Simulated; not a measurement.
# 1T-PbCl2 monolayer in a perpendicular field

What dipole does a perpendicular field induce in the 1T-PbCl2 monolayer, and does the gap follow? A positive field points along +c.

Method: plane-wave DFT, PBE-D4, built-in PAW, in the first sound run; inputs show where later runs differ.

### Step 1. Set-up

The cell holds 3 atoms: 2 Cl and 1 Pb. Cell: a = 3.375 Å, b = 3.375 Å, c = 36.794 Å, α = 90.0°, β = 90.0°, γ = 120.0°. Vacuum lies along c.

### Step 2. Relaxing the slab

The starting cell is a guess, so the in-plane lattice and the atoms are relaxed first, with the slab cut off from its images along the normal.

File input.yaml:

```yaml
crystal:
  lattice:
    - [3.374642, 0.0, 0.0]
    - [-1.687321, 2.9225257007, 0.0]
    - [0.0, 0.0, 36.7943112867]
  atoms:
    - { symbol: Cl, position: [0.6666666667, 0.3333333333, 0.4606690384] }
    - { symbol: Pb, position: [0.0, 0.0, 0.5] }
    - { symbol: Cl, position: [0.3333333333, 0.6666666667, 0.5393309616] }
  periodic: [true, true, false]
kpoints:
  mp_grid: { grid: [12, 12, 1] }
hamiltonian:
  xc: pbe
  dispersion: d4
scf:
  occupations: { method: fermi_dirac, width: 0.05 }
  convergence: { dr2_threshold: 1.0e-09 }
relax:
  f_tol: 0.004
  max_steps: 90
  cell: {}
output:
  write_potential: true
  write_density: true
  volumetric_format: npy
```

Command:

```
dft run input.yaml --threads 2 --pin off --max-ram 3072MiB --backend cpu --events-out ev --progress --plain --runs-dir out
```

Numbers of over 12 decimals in the logs are rounded to 6 here.

The program printed:

```text
Warning: relax.cell: scf.convergence.dr2_threshold = 1e-9 eV is looser than the 1.80436732379e-10 eV advised for a relaxation that steers and ends on the stress (1e-10 eV for each atom of the cell: 3, times the square of relax.cell.stress_2d_tol = 0.05 N/m over 12.9 Å (the atoms' height at the walk's start and 5 Å past either face), 3.878e-2 GPa, over a crystal's default 0.05). What an SCF threshold leaves in a stress goes as its square root, and in the free energy as the threshold itself, and one threshold admits the most on a small cell: [figures from the program's tests cut] Set scf.convergence.dr2_threshold to 1.80436732379e-10 eV or tighter. [rest of the remark cut]
Engine: dft, aarch64-unknown-linux-gnu
Pseudopotentials: kind: paw
Pseudopotential: Cl, paw, valence charge 7, recommended cutoff 420 eV (normal), Cl.paw
Pseudopotential: Pb, paw, valence charge 14, recommended cutoff 420 eV (normal), Pb.paw
Functional definition: PBE
  parameter kappa = 0.804
  parameter beta = 0.066725
  exchange = pbe_x(kappa = kappa, mu = beta*pi^2/3)
  correlation = pbe_c(beta = beta)
Crystal: 3 atoms, lattice volume = 362.883 Å³
Basis set: ecut = 420 eV, 7155 PW (Γ), exchange–correlation on 48×48×500 points (8 copies of the dense FFT grid, shifted against one another)
Bands: 18, of which v1, the nominal top of the filled ones, is band 14 counted from 1 (13 counted from 0)
Symmetry: 12 space group operations
Space group: P-3m1 (ITA 164), of the structure as read, at distance tolerance 7.1e-5 Å
k-points: 19 of 144
Non-local potential: Cl, projectors of the file, l = 0: 2, l = 1: 2, l = 2: 2
Non-local potential: Pb, projectors of the file, l = 0: 2, l = 1: 2, l = 2: 2, l = 3: 2
PAW form: soft (Blöchl's): semilocal exchange-correlation on the pseudo side does not see the compensation charge
PAW one-centre angular grid: Cl, 110 points (default); XC on 64 Gauss nodes
PAW one-centre angular grid: Pb, 590 points (default); XC on 64 Gauss nodes
Initial density: superposition of atomic densities (neutral atoms: chi_scale 0, normalization atom), corrected by the library's trained network
Initial wavefunctions: pseudopotential atomic-orbital guess
Functional: x = pbe(κ = 0.804, μ = 0.219515), c = pbe(β = 0.066725)
SCF iter   1: F=—  HF=-14063.903757 eV  |F-HF|=—  |Δ(HF+E_count)|=         —  Δρ=2.23e-3  dr2=2.37e-2  ethr=1.77e-3  ⟨swp⟩=19.3  Hψ=4303  notcnv=0
preconditioner: auto → Resta (q_TF=auto, 1.780 Å⁻¹)  ε∞=1.4  [insulator: Δε(μ)=1.953 eV  Ē_g=16.001 eV  σ=0.050 eV  W_gap=1.00  n_scr=20 (ndim 8)  ℏωp=10.3 eV  f_vac=0.814  D(μ)=0.00/eV (n_scr^D=0)  ε∞_Penn≈1.4  vacuum switching on, ρ_ref=1.9e-2 e/Å³]
SCF iter   2: F=—  HF=-14063.899871 eV  |F-HF|=—  |Δ(HF+E_count)|=   3.89e-3  Δρ=1.49e-3  dr2=5.75e-3  ethr=8.47e-5  ⟨swp⟩=3.8  Hψ=1164  notcnv=0
SCF iter   3: F=—  HF=-14063.900247 eV  |F-HF|=—  |Δ(HF+E_count)|=   3.76e-4  Δρ=6.44e-4  dr2=1.08e-3  ethr=2.05e-5  ⟨swp⟩=2.8  Hψ=590  notcnv=0
SCF iter   4: F=—  HF=-14063.900576 eV  |F-HF|=—  |Δ(HF+E_count)|=   3.29e-4  Δρ=1.12e-4  dr2=1.17e-4  ethr=3.85e-6  ⟨swp⟩=3.1  Hψ=711  notcnv=0
SCF iter   5: F=—  HF=-14063.900553 eV  |F-HF|=—  |Δ(HF+E_count)|=   2.37e-5  Δρ=3.65e-5  dr2=3.26e-6  ethr=4.19e-7  ⟨swp⟩=3.6  Hψ=849  notcnv=0
SCF iter   6: F=—  HF=-14063.900555 eV  |F-HF|=—  |Δ(HF+E_count)|=   2.90e-6  Δρ=9.41e-6  dr2=2.97e-7  ethr=1.16e-8  ⟨swp⟩=3.3  Hψ=833  notcnv=0
SCF iter   7: F=—  HF=-14063.900455 eV  |F-HF|=—  |Δ(HF+E_count)|=   1.00e-4  Δρ=2.41e-6  dr2=1.66e-8  ethr=1.06e-9  ⟨swp⟩=3.3  Hψ=750  notcnv=0
SCF iter   8: F=—  HF=-14063.900455 eV  |F-HF|=—  |Δ(HF+E_count)|=   7.07e-9  Δρ=8.47e-7  dr2=2.10e-9  ethr=5.94e-11  ⟨swp⟩=3.4  Hψ=872  notcnv=0
SCF iter   9: F=-14063.900455 eV  HF=-14063.900455 eV  |F-HF|=1.13e-10  |Δ(HF+E_count)|=  3.69e-10  Δρ=1.54e-7  dr2=8.85e-11  ethr=3.57e-12  ⟨swp⟩=12.6  Hψ=2926  notcnv=0
SCF 1 converged in 9 iterations: F = -14063.900455 eV  dr2 = 8.85e-11
  greatest PAW one-centre occupation: 0.986 electrons in one spin orbital (limit 2), on the Pb atom at site 1 (counted from 0), in its partial waves of l = 2
relax step   1: F+E_penalty+E_count = -14063.90045502 eV  Δ(F+E_penalty+E_count) = +0.000e0 eV  max|allowed force component| = 7.409e0 eV/Å  Δτ_max = 0.0000 Å  P = +39.340 N/m  Ω = 362.883 Å³  fix = [c, alpha, beta]  reactions: c +0.000 N/m  (9 SCF iters, accepted)
Crystal: 3 atoms, lattice volume = 373.104 Å³
Basis set: ecut = 420 eV, 7287 PW (Γ), exchange–correlation on 48×48×500 points (8 copies of the dense FFT grid, shifted against one another)
Initial density: handed on by an earlier stage of this run
Initial wavefunctions: those handed on with the density
iter 1 solved again at ethr=6.65e-4 eV; its pass at ethr=3.10e-3 eV (dr2=1.86e-1 eV) is discarded
SCF iter   1: F=—  HF=-14066.692860 eV  |F-HF|=—  |Δ(HF+E_count)|=         —  Δρ=3.96e-3  dr2=1.85e-1  ethr=6.65e-4  ⟨swp⟩=1.5  Hψ=3266  notcnv=0
preconditioner: auto → Resta (q_TF=auto, 1.772 Å⁻¹)  ε∞=1.4  [insulator: Δε(μ)=2.491 eV  Ē_g=15.286 eV  σ=0.050 eV  W_gap=1.00  n_scr=20 (ndim 8)  ℏωp=10.2 eV  f_vac=0.808  D(μ)=0.00/eV (n_scr^D=0)  ε∞_Penn≈1.4  vacuum switching on, ρ_ref=1.7e-2 e/Å³]
SCF iter   2: F=—  HF=-14066.653604 eV  |F-HF|=—  |Δ(HF+E_count)|=   3.93e-2  Δρ=1.84e-3  dr2=2.87e-2  ethr=6.61e-4  ⟨swp⟩=4.5  Hψ=787  notcnv=0
SCF iter   3: F=—  HF=-14066.647351 eV  |F-HF|=—  |Δ(HF+E_count)|=   6.25e-3  Δρ=8.46e-4  dr2=1.70e-3  ethr=1.02e-4  ⟨swp⟩=3.0  Hψ=687  notcnv=0
SCF iter   4: F=—  HF=-14066.647841 eV  |F-HF|=—  |Δ(HF+E_count)|=   4.90e-4  Δρ=1.50e-4  dr2=7.46e-5  ethr=6.08e-6  ⟨swp⟩=3.5  Hψ=799  notcnv=0
SCF iter   5: F=—  HF=-14066.647853 eV  |F-HF|=—  |Δ(HF+E_count)|=   1.17e-5  Δρ=3.76e-5  dr2=4.39e-6  ethr=2.66e-7  ⟨swp⟩=3.6  Hψ=842  notcnv=0
SCF iter   6: F=—  HF=-14066.647853 eV  |F-HF|=—  |Δ(HF+E_count)|=   1.31e-7  Δρ=8.27e-6  dr2=2.22e-7  ethr=1.57e-8  ⟨swp⟩=3.7  Hψ=837  notcnv=0
SCF iter   7: F=—  HF=-14066.647750 eV  |F-HF|=—  |Δ(HF+E_count)|=   1.02e-4  Δρ=2.14e-6  dr2=7.25e-9  ethr=7.94e-10  ⟨swp⟩=3.4  Hψ=800  notcnv=0
SCF iter   8: F=-14066.647750 eV  HF=-14066.647750 eV  |F-HF|=5.46e-10  |Δ(HF+E_count)|=   1.63e-8  Δρ=3.33e-7  dr2=2.68e-10  ethr=3.57e-12  ⟨swp⟩=13.7  Hψ=3256  notcnv=0
SCF 2 converged in 8 iterations: F = -14066.647750 eV  dr2 = 2.68e-10
  greatest PAW one-centre occupation: 0.984 electrons in one spin orbital (limit 2), on the Pb atom at site 1 (counted from 0), in its partial waves of l = 2
[...]
relax step  10: F+E_penalty+E_count = -14069.29476607 eV  Δ(F+E_penalty+E_count) = -6.770e-2 eV  max|allowed force component| = 4.026e-4 eV/Å  Δτ_max = 0.0000 Å  P = +1.000 N/m  Ω = 547.458 Å³  fix = [c, alpha, beta]  reactions: c +0.000 N/m  stress off target by 1.00e0 N/m on what of the cell is left free  SCF on the basis re-selected at this cell (its energy is not comparable with the rows above)  (7 SCF iters)
relax step  11: F+E_penalty+E_count = -14069.32318463 eV  Δ(F+E_penalty+E_count) = -2.842e-2 eV  max|allowed force component| = 1.683e-3 eV/Å  Δτ_max = 0.0498 Å  P = +0.519 N/m  Ω = 569.837 Å³  energy of the carried Pulay correction = -2.500e-4 eV  fix = [c, alpha, beta]  reactions: c +0.000 N/m  (7 SCF iters, accepted)
relax step  12: F+E_penalty+E_count = -14069.33558191 eV  Δ(F+E_penalty+E_count) = -1.240e-2 eV  max|allowed force component| = 1.982e-2 eV/Å  Δτ_max = 0.0581 Å  P = +0.120 N/m  Ω = 596.121 Å³  energy of the carried Pulay correction = -5.891e-4 eV  fix = [c, alpha, beta]  reactions: c +0.000 N/m  (7 SCF iters, accepted)
relax step  13: F+E_penalty+E_count = -14069.33608171 eV  Δ(F+E_penalty+E_count) = -4.998e-4 eV  max|allowed force component| = 1.388e-2 eV/Å  Δτ_max = 0.0010 Å  P = +0.069 N/m  Ω = 599.859 Å³  energy of the carried Pulay correction = -6.414e-4 eV  fix = [c, alpha, beta]  reactions: c +0.000 N/m  (6 SCF iters, accepted)
relax step  14: F+E_penalty+E_count = -14069.33648855 eV  Δ(F+E_penalty+E_count) = -4.068e-4 eV  max|allowed force component| = 1.370e-2 eV/Å  Δτ_max = 0.0012 Å  P = +0.049 N/m  Ω = 604.552 Å³  energy of the carried Pulay correction = -7.087e-4 eV  fix = [c, alpha, beta]  reactions: c +0.000 N/m  (6 SCF iters, accepted)
relax step  15: F+E_penalty+E_count = -14069.33443783 eV  Δ(F+E_penalty+E_count) = +2.051e-3 eV  max|allowed force component| = 9.024e-2 eV/Å  Δτ_max = 0.0109 Å  P = -0.407 N/m  Ω = 616.737 Å³  energy of the carried Pulay correction = -8.911e-4 eV  fix = [c, alpha, beta]  (7 SCF iters, rejected (line search))
relax step  16: F+E_penalty+E_count = -14069.33662761 eV  Δ(F+E_penalty+E_count) = -1.391e-4 eV  max|allowed force component| = 8.883e-3 eV/Å  Δτ_max = 0.0054 Å  P = +0.055 N/m  Ω = 604.786 Å³  energy of the carried Pulay correction = -7.120e-4 eV  fix = [c, alpha, beta]  reactions: c +0.000 N/m  (7 SCF iters, accepted)
relax step  17: F+E_penalty+E_count = -14069.33470657 eV  Δ(F+E_penalty+E_count) = +1.921e-3 eV  max|allowed force component| = 1.002e-1 eV/Å  Δτ_max = 0.0203 Å  P = -0.345 N/m  Ω = 612.020 Å³  energy of the carried Pulay correction = -8.191e-4 eV  fix = [c, alpha, beta]  (7 SCF iters, rejected (line search))
relax step  18: F+E_penalty+E_count = -14069.33687347 eV  Δ(F+E_penalty+E_count) = -2.459e-4 eV  max|allowed force component| = 1.330e-3 eV/Å  Δτ_max = 0.0047 Å  P = +0.029 N/m  Ω = 607.641 Å³  energy of the carried Pulay correction = -7.538e-4 eV  fix = [c, alpha, beta]  reactions: c +0.000 N/m  (6 SCF iters, accepted)
iter 1 solved again at ethr=1.01e-6 eV; its pass at ethr=3.10e-3 eV (dr2=2.82e-4 eV) is discarded
SCF iter   1: F=—  HF=-14069.337389 eV  |F-HF|=—  |Δ(HF+E_count)|=         —  Δρ=4.32e-5  dr2=2.08e-6  ethr=1.01e-6  ⟨swp⟩=4.4  Hψ=4011  notcnv=0
preconditioner: auto → Resta (q_TF=auto, 1.634 Å⁻¹)  ε∞=1.3  [insulator: Δε(μ)=3.138 eV  Ē_g=13.991 eV  σ=0.050 eV  W_gap=1.00  n_scr=18 (ndim 8)  ℏωp=8.0 eV  f_vac=0.820  D(μ)=0.00/eV (n_scr^D=0)  ε∞_Penn≈1.3  vacuum switching on, ρ_ref=1.4e-2 e/Å³]
SCF iter   2: F=—  HF=-14069.337507 eV  |F-HF|=—  |Δ(HF+E_count)|=   1.19e-4  Δρ=2.00e-5  dr2=3.59e-7  ethr=7.44e-9  ⟨swp⟩=3.2  Hψ=779  notcnv=0
SCF iter   3: F=—  HF=-14069.337556 eV  |F-HF|=—  |Δ(HF+E_count)|=   4.85e-5  Δρ=4.12e-6  dr2=2.75e-8  ethr=1.28e-9  ⟨swp⟩=2.5  Hψ=601  notcnv=0
SCF iter   4: F=—  HF=-14069.337560 eV  |F-HF|=—  |Δ(HF+E_count)|=   4.48e-6  Δρ=8.79e-7  dr2=5.89e-9  ethr=9.82e-11  ⟨swp⟩=3.1  Hψ=708  notcnv=0
SCF iter   5: F=-14069.337561 eV  HF=-14069.337561 eV  |F-HF|=4.11e-10  |Δ(HF+E_count)|=   2.00e-7  Δρ=1.77e-7  dr2=8.86e-11  ethr=3.57e-12  ⟨swp⟩=15.3  Hψ=3181  notcnv=0
SCF 19 converged in 5 iterations: F = -14069.337561 eV  dr2 = 8.86e-11
relax step  19: F+E_penalty+E_count = -14069.33756051 eV  Δ(F+E_penalty+E_count) = -6.870e-4 eV  max|allowed force component| = 1.268e-3 eV/Å  Δτ_max = 0.0000 Å  P = +0.028 N/m  Ω = 607.641 Å³  fix = [c, alpha, beta]  reactions: c +0.000 N/m  stress off target by 2.79e-2 N/m on what of the cell is left free  SCF on the basis re-selected at this cell (its energy is not comparable with the rows above)  (5 SCF iters)
basis re-selected at this cell: Δ(F+E_penalty+E_count) = -6.870e-4 eV, ΔP = -0.001 N/m vs the last step (what re-selecting the basis moved, of the pressure what is left beyond the Pulay correction that the steps carried, after the strain that the cell walked since its last selection, with what the two solves' SCF thresholds leave and, on support functions, any second-order correction that the steps lacked; it is no m [...]
WARN: The output density's exchange-correlation potential varies sharply where the density is thin. Do not read a vacuum level from v_tot or v_xc, or from such a field of the output density. On a cell that repeats whose density bears no net charge and no dipole along the vacuum's axis use v_es (v_loc + v_h of the components); under efield.dipole_correction with no amplitude use v_es + v_field, which holds any externa [...]
SCF converged after 5 iterations
Free energy (F): -14069.337561 eV
Harris-Foulkes:  -14069.337561 eV  (|F-HF|=4.11e-10)
Internal energy: -14069.337561 eV  (E = F + TS)
E sigma→0 (E₀):  -14069.337561 eV
Fermi energy:    -5.807740 eV
--- Per-component energies (eV) ---
  E_band       = -443.694696
  E_kinetic    = 606.056721
  E_local      = -35302.855916  (includes V_loc(G=0)·N_el)
  E_nonlocal   = 406.912121
  E_hartree    = 17271.814579
  E_xc         = -434.801863
  E_vxc        = -375.689615  (∫ρ·V_xc dr)
  E_paw        = -11720.211169  (= ΣΔE_a)
  E_vpaw       = -321.747795  (= ΣTr[D̂ρ^β])
  E_aug_tail   = 0.000226  (compensation charges beyond the density's cutoff)
  E_ewald      = 15104.242142
  E_disp       = -0.494402  (pairwise vdW)
  E_smearing   = -0.000000  (= −TS)
  E_closure    = -0.000000  (closes the sum)
  Σ components = -14069.337561   (vs F -14069.337561, Δ=0.00e0)
--- Forces (eV/Å), atoms counted from 1 ---
  atom   1  Cl    -0.00000000     0.00000000    -0.00126835
  atom   2  Pb     0.00000000     0.00000000     0.00000000
  atom   3  Cl    -0.00000000    -0.00000000     0.00126835
  max |Σ_I F_I| component: 2.78e-17 eV/Å
--- 2D stress c σ (N/m, compression-positive) ---
        0.027888       0.000000      -0.000000
        0.000000       0.027888      -0.000000
       -0.000000      -0.000000       0.000000
  P = ½ c Tr σ = 0.0279 N/m
--- Band table (eV; the first three rows and the last of 19) ---
  k-point 0: bands = [... 10 lower, -8.5615, -8.5615, -8.4357, -7.9597, -4.2997, -2.5641, -2.5641, -0.5990]
  k-point 1: bands = [... 10 lower, -8.6211, -8.5276, -8.4306, -7.8605, -4.1448, -2.6864, -2.5094, -0.4622]
  k-point 2: bands = [... 10 lower, -8.7705, -8.4912, -8.4216, -7.7053, -3.7976, -2.8386, -2.3687, -0.1834]
  k-point 18: bands = [... 10 lower, -9.4594, -8.4477, -8.4477, -7.4375, -2.4160, -2.4160, -2.1388, 1.3126]
--- Relaxed structure (17 steps of the walk, 15 accepted, 2 SCFs on fresh bases) ---
  F+E_penalty+E_count = -14069.33756051 eV   max|allowed force component| = 1.268e-3 eV/Å   (the final SCF, on the basis selected at the relaxed cell)
  cell:  # Å, volume = 607.6412 Å³
    - [4.366847, 0, 0]
    - [-2.183423, 3.781800, 0]
    - [0, 0, 36.7943112867]
  atoms:
    - { symbol: Cl, position: [0.666667, 0.333333, 0.458252] }
    - { symbol: Pb, position: [0, 0, 0.5] }
    - { symbol: Cl, position: [0.333333, 0.666667, 0.541748] }
```

Wall time 85 s (2 threads of Arm Neoverse V2, shared host); peak memory 0.75 GiB.

The steps of the relaxation:

```tsv
step	energy less that of the first step (eV)	largest force component (eV/Å)	volume (Å³)
1	0.0000	7.4094	362.88
2	-2.7473	4.0486	373.10
3	-4.4658	1.2230	409.87
4	-4.9619	0.3966	448.34
5	-5.2063	0.0247	488.53
6	-5.3138	0.1115	530.52
7	-5.3246	0.0923	547.82
8	-5.3266	0.0089	546.98
9	-5.3266	0.0001	547.46
10*	-5.3943	0.0004	547.46
11	-5.4227	0.0017	569.84
12	-5.4351	0.0198	596.12
13	-5.4356	0.0139	599.86
14	-5.4360	0.0137	604.55
15	-5.4340	0.0902	616.74
16	-5.4362	0.0089	604.79
17	-5.4343	0.1002	612.02
18	-5.4364	0.0013	607.64
19*	-5.4371	0.0013	607.64
```

Relaxation steps marked * repeat the geometry before them on a plane-wave basis chosen anew for their cell, so energy and pressure can jump there. Relaxation steps 15, 17 were tried and not accepted.

Forces are held to the 12 operations that the run works with; a distortion that breaks them can't arise in this run.

```tsv
cell as run	before	after	change
a (Å)	3.375	4.367	+29.4 %
b (Å)	3.375	4.367	+29.4 %
```

The atoms that moved most (Å, along periodic axes as changes of fractional coordinates times the final cell, across vacuum about the mean position):

```tsv
atom	dx	dy	dz	length
Cl3	0.000	0.000	0.089	0.089
Cl1	0.000	0.000	-0.089	0.089
```

The relaxed structure:

```xyz
3
Lattice="4.3668 0.0000 0.0000 -2.1834 3.7818 0.0000 0.0000 0.0000 36.7943" Properties=species:S:1:pos:R:3
Cl    2.1834    1.2606   16.8611
Pb    0.0000    0.0000   18.3972
Cl    0.0000    2.5212   19.9333
```

Numbers from this step:

| Quantity | Value |
| --- | --- |
| gap on the k-mesh | 3.138 eV |

The lattice constant a goes from 3.375 to 4.367 Å.

(Part 1 of 4 ends here.)

[Logs are printed without paths, hosts, clocks, repeated set-up lines and the standing remarks that a program may print on its own settings, such as how far it seeks lower states.]

[Hosts, paths, dates, database ids (printed as entryN), source tags and the programs' standing remarks are cut or masked in the printed files.]

[Maps of the electrostatic potential energy from the program leave out the sawtooth potential of an applied field or a dipole correction, so their vacuum need not be flat; planar profiles and work functions include it.]
